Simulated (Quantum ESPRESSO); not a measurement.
Consider CsH (invented, zincblende type), space group F-43m.

It takes space group F-43m (No. 216, cubic). The conventional cell has a = 6.995 Å, b = 6.995 Å, c = 6.995 Å, α = 90.00°, β = 90.00°, γ = 90.00°. Nearest to Cs lie 4 H at 3.03 Å. Nearest to H lie 4 Cs at 3.03 Å. Farther neighbours are not listed.

```xyz
2
Lattice="0.0000 3.4974 3.4974 3.4974 0.0000 3.4974 3.4974 3.4974 0.0000" Properties=species:S:1:pos:R:3 pbc="T T T"
Cs    0.0000    0.0000    0.0000
H     1.7487    1.7487    1.7487
```

Computed with Quantum ESPRESSO 7.5: DFT PBE, scalar-relativistic, plane waves, GBRV ultrasoft pseudopotentials. Settings: cutoff 40 Ry, 6×6×6 k-mesh, fixed occupations, response threshold 1.00e-16, field response on, q point (0, 0, 0). Semilocal functionals usually give gaps that are too small, and light masses that are too light along with them. Spin–orbit coupling is left out, which can shift and split bands of the heavier elements. The structure was built on a prototype and is not known to exist; its stability against other structures was not tested.

Predict the Born charge (rows field, columns displacement), before the sum rule.

Neutrality makes the Born charges add up to zero. The most electronegative element, H, alone carries negative charge. Mean Born charge (rows field, columns displacement), before the sum rule: Cs1 1.00, H2 -1.00 e.

Born charge (rows field, columns displacement), before the sum rule (e), principal values of the symmetric part by kind of site:

| atom | atoms with these values | low | middle | high | mean |
| --- | --- | --- | --- | --- | --- |
| Cs1 | 1 | 1.00 | 1.00 | 1.00 | 1.00 |
| H2 | 1 | -1.00 | -1.00 | -1.00 | -1.00 |

In full for H2:

```
-1.00  0.00  0.00
 0.00 -1.00  0.00
 0.00  0.00 -1.00
```

Measured cost of this study's runs, whether or not they are used above (PBE, CsH, 2 atoms, cutoff 40 Ry), on shared hosts:

| program | run | k-mesh | dense mesh | hardware | runs | wall time |
| --- | --- | --- | --- | --- | --- | --- |
| Quantum ESPRESSO's pw.x | SCF | 6×6×6 | – | 4 MPI ranks of Arm Neoverse V1 | 2 | 2.7 to 3.8 s each |
| Quantum ESPRESSO's pw.x | cell relaxation | 6×6×6 | – | 4 MPI ranks of Arm Neoverse V1 | 1 | 21 s |
| Quantum ESPRESSO's pw.x | states at fixed density | 16×16×16 | 16×16×16 | 4 MPI ranks of Arm Neoverse V1 | 1 | 30 s |
| Quantum ESPRESSO's pw.x | bands at fixed density | – | – | 4 MPI ranks of Arm Neoverse V1 | 8 | 1.9 to 23 s each |
| Quantum ESPRESSO's pw.x | SCF | 4×4×4 | – | 4 MPI ranks of Arm Neoverse V1 | 4 | 2.6 to 3.5 s each |
| Quantum ESPRESSO's pw.x | relaxation of atoms | 4×4×4 | – | 4 MPI ranks of Arm Neoverse V1 | 2 | 17 to 19 s each |
| Quantum ESPRESSO's ph.x | phonons by linear response | 6×6×6 | – | 4 MPI ranks of Arm Neoverse V1 | 1 | 44 s |
| Quantum ESPRESSO's dynmat.x | zone-centre modes, IR and Raman | 6×6×6 | – | 1 thread of Arm Neoverse V1 | 2 | 0.46 s each |

Each time is that of one step. Some steps read the files of earlier runs, which need not all be listed here.

[Launcher and loader lines and one remark on files are left out of these logs.]

[Logs are printed without paths, hosts, clocks, repeated set-up lines and the standing remarks that a program may print on its own settings, such as how far it seeks lower states.]

[Hosts, paths, dates, database ids (printed as entryN), source tags and the programs' standing remarks are cut or masked in the printed files.]
